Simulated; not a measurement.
## Twisted silicene bilayer, 87.80° (52 atoms): cheaper and dearer calculations compared

One fixed geometry of twisted silicene bilayer, 87.80° (52 atoms) is solved on a ladder of settings. A setting counts as converged where the r.m.s. difference of forces stays under 1 % of the r.m.s. force.

Main program and level: unnamed code; Kohn-Sham DFT, PBE+D3(BJ), PAW (set soft_2), plane waves.

This is a report of a sequence of runs, with most program output left out.

## 1. Starting point

The cell holds 52 atoms: 52 Si. Its edges and angles: a = 13.917 Å, b = 13.917 Å, c = 18.140 Å, α = 90.0°, β = 90.0°, γ = 120.0°. It derives from Si (silicene). Silicene (a = 3.86 Å) under silicene (a = 3.86 Å), bilayer, commensurate cell of 13 unit cells a layer, twist 87.80 deg; facing planes 3.26 Å apart; 14 Å of vacuum; layers as built, displaced by a Gaussian of 0.01 Å. Regions: layer 1, 26 atoms (26 Si); layer 2, 26 atoms (26 Si). Vacuum lies along c.

What the set-up can't give: One k-point is far too coarse for the carbon or group-IV sheet, and it can put spurious forces of up to about 1 eV/Å on the sheet's atoms. Only the Γ point is sampled in the main run, in a cell whose shortest periodic width is 12 Å.

## 2. Plane-wave single point

This run is the reference for what follows, at a cutoff of 420 eV.

input.yaml

```yaml
crystal:
  lattice:
    - [13.9174, 0.0, 0.0]
    - [-6.9587, 12.05282, 0.0]
    - [0.0, 0.0, 18.14]
  atoms:
    - { symbol: Si, position: [0.12769, 0.1785, 0.40975] }
    - { symbol: Si, position: [0.17861, 0.05032, 0.38662] }
    - { symbol: Si, position: [0.2054, 0.48788, 0.40989] }
    - { symbol: Si, position: [0.25591, 0.35772, 0.385] }
    - { symbol: Si, position: [0.28195, 0.79325, 0.41056] }
    - { symbol: Si, position: [0.33273, 0.66615, 0.38513] }
    - { symbol: Si, position: [0.35922, 0.10249, 0.40931] }
    - { symbol: Si, position: [0.40921, 0.97458, 0.38654] }
[... 40 atom lines left out ...]
    - { symbol: Si, position: [0.6411, 0.37476, 0.61366] }
    - { symbol: Si, position: [0.59128, 0.19597, 0.59017] }
    - { symbol: Si, position: [0.7157, 0.14301, 0.61486] }
    - { symbol: Si, position: [0.66621, 0.96478, 0.58937] }
kpoints:
  mp_grid: { grid: [1, 1, 1] }
hamiltonian:
  xc: pbe
  dispersion: d3bj
scf:
  occupations: { method: gaussian, width: 0.025 }
output:
  forces: true
  populations: intrinsic
  dos:
    method: { smearing: { sigma: 0.15 } }
    de: 0.1
    projected:
      site_lists:
        Si: [Si]
        layer_1: [0, 1, 2, 3, 4, 5, 6, 7, 8, 9, 10, 11, 12, 13, 14, 15, 16, 17, 18, 19, 20, 21, 22, 23, 24, 25]
        layer_2: [26, 27, 28, 29, 30, 31, 32, 33, 34, 35, 36, 37, 38, 39, 40, 41, 42, 43, 44, 45, 46, 47, 48, 49, 50, 51]
  eigenvalues: true
  write_density: true
  write_potential: true
  volumetric_format: npy
```

Started as:

```
> dft run input.yaml --threads 4 --pin off --max-ram 8192MiB --backend cpu --events-out ev --progress --plain --runs-dir out
```

Elapsed: 22 s, on 4 threads of Arm Neoverse V2, shared host; peak memory 2.1 GiB.

The run gave:

```yaml
free_energy: -33043.5035 eV
free_energy_per_atom: -635.4520 eV/atom
scf_cycles: 16
r_m_s_force_component: 0.2941 eV/Å
longest_force: 0.7947 eV/Å
fermi_energy: -0.8222 eV
levels_partly_filled_by_over_2_per_cent: 2
potential_in_mid_vacuum_over_the_fermi_level: 4.628 eV
potential_4p5_a_over_the_upper_face: 4.628 eV
potential_4p5_a_under_the_lower_face: 4.628 eV
```

The r.m.s. force component of 0.29 eV/Å sets the scale for the differences below.

## 3. Cutoff 350 eV

A lower cutoff means fewer plane waves; the question is what that does to the forces. It goes from 420 to 350 eV.

input.yaml: that of step 2 with these lines changed.

```diff
@@ -16,5 +16,5 @@
   forces: true
-  populations: intrinsic
+  populations: true
   dos:
-    method: { smearing: { sigma: 0.15 } }
+    method: { smearing: { sigma: 0.08 } }
     de: 0.1
@@ -26,4 +26,3 @@
   eigenvalues: true
-  write_density: true
-  write_potential: true
-  volumetric_format: npy
+basis:
+  ecutwfc: "350 eV"
```

It took 16 s on 4 threads; peak memory 1.7 GiB; 60 s of CPU time.

The program notes that the cutoff lies under the one recommended for these potentials.

Forces differ from the reference by 0.42 meV/Å r.m.s., 0.14 % of their size, well within a tolerance of 1 %; the energy by +3.6 meV/atom.

## 4. Functional r2SCAN+D3(BJ) (500 eV)

The meta-GGA r2SCAN uses the kinetic energy density as well as the density and its gradient. Besides, the parameters of the dispersion term change with the functional and the cutoff goes from 420 to 500 eV.

This step: Kohn-Sham DFT, r2SCAN+D3(BJ), PAW (set soft_2), plane waves.

input.yaml: that of step 3 with these lines changed.

```diff
@@ -10,3 +10,3 @@
 hamiltonian:
-  xc: pbe
+  xc: r2scan
   dispersion: d3bj
@@ -16,5 +16,5 @@
   forces: true
-  populations: true
+  populations: intrinsic
   dos:
-    method: { smearing: { sigma: 0.08 } }
+    method: { smearing: { sigma: 0.1 } }
     de: 0.1
@@ -26,3 +26 @@
   eigenvalues: true
-basis:
-  ecutwfc: "350 eV"
```

Wall time 2.1 min (4 threads); peak memory 5.7 GiB.

Notices of the run: dispersion damping borrowed.

Forces differ from the reference by 102 meV/Å r.m.s., 35 % of their size. It took 2.1 min and 16 cycles; the reference's time can't be set against it, since the two runs asked for unlike analyses.

## 5. Functional BLYP+D3(BJ)

BLYP pairs Becke exchange with LYP correlation, a common choice for molecules and liquids; it tends to underbind solids. Besides, the parameters of the dispersion term change with the functional.

This step: Kohn-Sham DFT, BLYP+D3(BJ), PAW (set soft_2), plane waves.

input.yaml: that of step 4 with these lines changed.

```diff
@@ -10,3 +10,3 @@
 hamiltonian:
-  xc: r2scan
+  xc: blyp
   dispersion: d3bj
@@ -16,5 +16,5 @@
   forces: true
-  populations: intrinsic
+  populations: true
   dos:
-    method: { smearing: { sigma: 0.1 } }
+    method: { smearing: { sigma: 0.08 } }
     de: 0.1
```

Elapsed: 20 s, on 4 threads; peak memory 2 GiB; 78 s of CPU time.

Forces differ from the reference by 31 meV/Å r.m.s., 10 % of their size.

## 6. Isolated slab (cell lengthened by the program)

Periodic images along the normal couple through the vacuum; this run cuts them off.

This step: Kohn-Sham DFT, PBE+D3(BJ), PAW (set soft_2), plane waves.

input.yaml: that of step 5 with these lines changed.

```diff
@@ -7,2 +7,3 @@
     [... the 52 atom lines of step 2 ...]
+  periodic: [true, true, false]
 kpoints:
@@ -10,3 +11,3 @@
 hamiltonian:
-  xc: blyp
+  xc: pbe
   dispersion: d3bj
@@ -18,3 +19,3 @@
   dos:
-    method: { smearing: { sigma: 0.08 } }
+    method: { smearing: { sigma: 0.15 } }
     de: 0.1
@@ -26 +27,4 @@
   eigenvalues: true
+  write_density: true
+  write_potential: true
+  volumetric_format: npy
```

Run time: 42 s. Hardware: 4 threads; peak memory 3.4 GiB.

The program notes that it set the height of the cell itself.

Forces differ from the reference by 0.15 meV/Å r.m.s., 0.050 % of their size; the energy by +0.79 meV/atom. It took 1.9 times the reference's time (shared host, so rough).

The run gave:

* free energy: -33043.4623 eV
* free energy per atom: -635.4512 eV/atom
* SCF cycles: 16
* r.m.s. force component: 0.2941 eV/Å
* longest force: 0.7949 eV/Å
* Fermi energy: -4.628 eV
* levels partly filled by over 2 per cent: 2
* potential 4.5 Å over the upper face: 4.628 eV
* potential 4.5 Å under the lower face: 4.628 eV
* spilling of the projection: 0.01257

Length of the force by element:

```
element  coordination  atoms  mean length of the force (eV/Å)  spread  least   most
     Si           all     52                            0.475   0.183  0.123  0.795
```

The mean of these charges, 0.050 e, is only the charge that the projection spills.

Löwdin charges by element (they lack the spilled electrons, 0.050 e an atom on average):

```
element  coordination  atoms  mean charge (e)  spread   least    most
     Si           all     52           0.0503  0.0099  0.0328  0.0695
```

By region:

```
 region  atoms  mean length of the force (eV/Å)
layer 1     26                            0.475
layer 2     26                            0.476
```

States in the cell by windows of 1 eV, zero at the Fermi level; the larger projections on atomic orbitals stand beside the total:

```
from (eV)  to (eV)  total  Si p  layer 2  layer 1  Si s
      -13      -12    0.0   0.0      0.0      0.0   0.0
      -12      -11    3.3   0.1      1.6      1.6   3.1
      -11      -10   23.8   5.4     11.8     11.8  18.3
      -10       -9    7.4   2.3      3.6      3.7   5.0
       -9       -8   17.5   5.4      8.7      8.7  11.9
       -8       -7   21.9  11.3     10.8     10.8  10.4
       -7       -6    2.1   1.1      1.0      1.0   1.0
       -6       -5    6.5   3.8      3.2      3.3   2.6
       -5       -4   19.2  12.0      9.5      9.5   7.0
       -4       -3   34.9  33.0     17.2     17.2   1.5
       -3       -2   27.4  26.3     13.5     13.5   0.7
       -2       -1   32.0  30.6     15.8     15.8   1.0
       -1        0   12.5  11.6      6.1      6.1   0.7
        0        1   12.8  11.6      6.1      6.1   0.7
        1        2   32.0  19.9     14.6     14.6   9.2
```

The levels nearest the highest filled one (over half full), pooled over k-points and spins:

```
level less the highest filled one (eV)  occupation
                                -0.782           2
                                -0.640           2
                                -0.618           2
                                -0.307           2
                                -0.291           2
                                     0        1.44
                                0.0208       0.556
                                 0.239           0
                                 0.259           0
                                 0.504           0
                                 0.519           0
                                 0.645           0
```

Planar average of the electrostatic potential energy along the normal, with the Fermi level as zero, after a running mean with a triangular window 4 Å wide at its base:

```
height (Å)  potential energy (eV)
       0.0                   4.63
       0.9                   4.63
       1.8                   4.63
       2.7                   4.63
       3.7                   4.57
       4.6                   4.07
       5.5                   1.28
       6.4                  -3.77
       7.3                  -6.37
       8.2                  -3.31
       9.1                  -0.71
      10.1                  -4.09
      11.0                  -6.35
      11.9                  -2.85
      12.8                   2.04
      13.7                   4.26
      14.6                   4.59
      15.5                   4.62
      16.5                   4.63
      17.4                   4.63
      18.3                   4.63
      19.2                   4.63
      20.1                   4.63
      21.0                   4.63
      21.9                   4.63
      22.9                   4.63
      23.8                   4.63
      24.7                   4.63
      25.6                   4.63
      26.5                   4.63
      27.4                   4.63
      28.3                   4.63
      29.3                   4.63
      30.2                   4.63
      31.1                   4.63
      32.0                   4.63
```

## 7. Functional PBEsol+D3(BJ)

PBEsol restores the gradient expansion of exchange for slowly varying densities and usually gives shorter bonds in solids than PBE. Besides, the parameters of the dispersion term change with the functional.

This step: Kohn-Sham DFT, PBEsol+D3(BJ), PAW (set soft_2), plane waves.

input.yaml: that of step 6 with these lines changed.

```diff
@@ -7,3 +7,2 @@
     [... the 52 atom lines of step 2 ...]
-  periodic: [true, true, false]
 kpoints:
@@ -11,3 +10,3 @@
 hamiltonian:
-  xc: pbe
+  xc: pbesol
   dispersion: d3bj
@@ -19,3 +18,3 @@
   dos:
-    method: { smearing: { sigma: 0.15 } }
+    method: { smearing: { sigma: 0.08 } }
     de: 0.1
@@ -27,4 +26 @@
   eigenvalues: true
-  write_density: true
-  write_potential: true
-  volumetric_format: npy
```

Run time: 23 s. Hardware: 4 threads; peak memory 2 GiB.

Forces differ from the reference by 30 meV/Å r.m.s., 10 % of their size.

## 8. Spin polarised

Spin is switched on, but no starting moments are typed.

This step: Kohn-Sham DFT, PBE+D3(BJ), PAW (set soft_2), plane waves.

input.yaml: that of step 7 with these lines changed.

```diff
@@ -10,3 +10,3 @@
 hamiltonian:
-  xc: pbesol
+  xc: pbe
   dispersion: d3bj
@@ -14,2 +14,3 @@
   occupations: { method: gaussian, width: 0.025 }
+  lower_state_search: "off"
 output:
@@ -26 +27,3 @@
   eigenvalues: true
+magnetization:
+  spin_polarized: true
```

Wall time 57 s (4 threads); peak memory 3.3 GiB.

The program notes that spin was on with no starting moments.

Keys that differ from the reference: magnetization.spin_polarized = true and scf.lower_state_search = "off".

Forces differ from the reference by 40 meV/Å r.m.s., 14 % of their size; the energy by -0.93 meV/atom. It took 57 s and 23 cycles; the reference's time can't be set against it, since the two runs asked for unlike analyses.

The run gave:

```
free energy                : -33043.5516 eV
free energy per atom       : -635.4529 eV/atom
SCF cycles                 : 23
r.m.s. force component     : 0.305 eV/Å
longest force              : 0.8663 eV/Å
Fermi energy               : -0.8086 eV
total moment               : 1.999 μB
absolute moment            : 2.447 μB
spilling of the projection : 0.01265
```

Length of the force by element:

```
element  coordination  atoms  mean length of the force (eV/Å)  spread  least   most
     Si           all     52                            0.493   0.190  0.131  0.866
```

The mean of these charges, 0.051 e, is only the charge that the projection spills.

Löwdin charges by element (they lack the spilled electrons, 0.051 e an atom on average):

```
element  coordination  atoms  mean charge (e)  spread  least    most
     Si           all     52           0.0506  0.0109  0.032  0.0721
```

By region:

```
 region  atoms  mean length of the force (eV/Å)
layer 1     26                             0.49
layer 2     26                            0.496
```

Magnetic moments by element:

```
element  coordination  atoms  mean moment (μB)  spread   least    most
     Si           all     52            0.0109  0.0157  -0.005  0.0627
```

States in the cell by windows of 0.5 eV, zero at the Fermi level; the larger projections on atomic orbitals stand beside the total:

```
from (eV)  to (eV)  total up  total down  Si p  layer 2  layer 1  Si s
      -10     -9.5       0.2         0.5   0.1      0.3      0.3   0.5
     -9.5       -9       1.8         1.1   0.9      1.4      1.5   1.9
       -9     -8.5      10.2        10.9   6.6     10.5     10.4  14.3
     -8.5       -8       0.0         0.1   0.0      0.0      0.0   0.1
       -8     -7.5       0.0         0.0   0.0      0.0      0.0   0.0
     -7.5       -7      10.8        10.1  10.8     10.3     10.3   9.9
       -7     -6.5       1.2         1.9   1.6      1.5      1.5   1.5
     -6.5     -5.5       0.0         0.0   0.0      0.0      0.0   0.0
     -5.5       -5       0.7         0.3   0.6      0.5      0.5   0.4
       -5     -4.5      11.3        11.7  13.6     11.4     11.3   9.1
     -4.5       -4       0.9         0.6   1.3      0.7      0.7   0.1
       -4     -3.5      12.0        12.3  22.7     12.0     12.0   1.3
     -3.5       -3       5.8         4.6  10.0      5.1      5.1   0.2
       -3     -2.5       5.7         6.4  11.7      5.9      6.1   0.2
     -2.5       -2       7.6         8.1  15.1      7.9      7.7   0.5
       -2     -1.5       4.9         3.8   8.2      4.3      4.3   0.3
     -1.5       -1      11.1        12.2  22.3     11.5     11.5   0.7
       -1     -0.5       3.0         2.9   5.4      2.8      2.9   0.3
     -0.5        0       3.7         2.2   5.4      2.9      2.8   0.3
        0      0.5       3.3         4.2   6.9      3.6      3.6   0.4
      0.5        1       2.3         2.7   4.5      2.4      2.4   0.3
        1      1.5       5.8         6.0  10.3      5.6      5.6   0.9
      1.5        2       9.5         8.8   8.9      8.2      8.2   7.5
```

The curve was stored every 0.100 eV, coarse against its broadening of 0.08 eV, so these counts are rough.

Between -12 and -10 eV lie 27 more states.

The levels nearest the highest filled one (over half full), pooled over k-points and spins:

```
level less the highest filled one (eV)  occupation
                                -0.287           1
                                -0.272           1
                                -0.249           1
                                -0.230           1
                               -0.0891           1
                                     0           1
                                 0.119           0
                                 0.147           0
                                 0.261           0
                                 0.276           0
                                 0.308           0
                                 0.330           0
```

## 9. K-mesh 2×2×1

Large cells are often run on few k-points; this run checks whether the reference had enough.

input.yaml, the sections that differ from step 8:

```yaml
kpoints:
  mp_grid: { grid: [2, 2, 1] }
scf:
  occupations: { method: gaussian, width: 0.025 }
output:
  forces: true
  populations: true
  dos:
    method: { smearing: { sigma: 0.1 } }
    de: 0.1
    projected:
      site_lists:
        Si: [Si]
        layer_1: [0, 1, 2, 3, 4, 5, 6, 7, 8, 9, 10, 11, 12, 13, 14, 15, 16, 17, 18, 19, 20, 21, 22, 23, 24, 25]
        layer_2: [26, 27, 28, 29, 30, 31, 32, 33, 34, 35, 36, 37, 38, 39, 40, 41, 42, 43, 44, 45, 46, 47, 48, 49, 50, 51]
  eigenvalues: true
# crystal, hamiltonian: as in step 8
# magnetization: removed
```

It took 68 s on 4 threads; peak memory 6.1 GiB.

The program notes that it cut back its work space to fit the memory limit.

Forces differ from the reference by 98 meV/Å r.m.s., 33 % of their size, far over a tolerance of 1 %; the energy by +1.0 meV/atom. It took 68 s and 8 cycles; the reference's time can't be set against it, since the two runs asked for unlike analyses. This is the tighter run, so the reference isn't converged in this setting (nor is this run shown to be).

## 10. Cutoff 600 eV

The basis is enlarged, to see how much basis error the reference still holds. It goes from 420 to 600 eV.

input.yaml: that of step 9 with these lines changed.

```diff
@@ -8,3 +8,3 @@
 kpoints:
-  mp_grid: { grid: [2, 2, 1] }
+  mp_grid: { grid: [1, 1, 1] }
 hamiltonian:
@@ -26 +26,3 @@
   eigenvalues: true
+basis:
+  ecutwfc: "600 eV"
```

Run time: 34 s. Hardware: 4 threads; peak memory 3.4 GiB; 2.2 min of CPU time.

Forces differ from the reference by 0.057 meV/Å r.m.s., 0.019 % of their size, well within a tolerance of 1 %; the energy by -0.22 meV/atom. It took 34 s and 16 cycles; the reference's time can't be set against it, since the two runs asked for unlike analyses.

## 11. Other settings

The meta-GGA r2SCAN uses the kinetic energy density as well as the density and its gradient. Changed here: hamiltonian.xc = "r2scan", magnetization.spin_polarized = true and scf.mixing.preconditioner = "none".

This step: Kohn-Sham DFT, r2SCAN+D3(BJ), PAW (set soft_2), plane waves.

input.yaml: that of step 10 with these lines changed.

```diff
@@ -10,3 +10,3 @@
 hamiltonian:
-  xc: pbe
+  xc: r2scan
   dispersion: d3bj
@@ -14,2 +14,3 @@
   occupations: { method: gaussian, width: 0.025 }
+  mixing: { preconditioner: none }
 output:
@@ -26,3 +27,3 @@
   eigenvalues: true
-basis:
-  ecutwfc: "600 eV"
+magnetization:
+  spin_polarized: true
```

Wall time 12 min (4 threads); peak memory 6.6 GiB.

The program notes that the stability of the SCF solution was not settled.

Forces differ from the reference by 89 meV/Å r.m.s., 30 % of their size. It took 12 min and 48 cycles; the reference's time can't be set against it, since the two runs asked for unlike analyses.

(Continued in part 2 of 2.)

[Logs are printed without paths, hosts, clocks, repeated set-up lines and the standing remarks that a program may print on its own settings, such as how far it seeks lower states.]

[Hosts, paths, dates, database ids (printed as entryN), source tags and the programs' standing remarks are cut or masked in the printed files.]
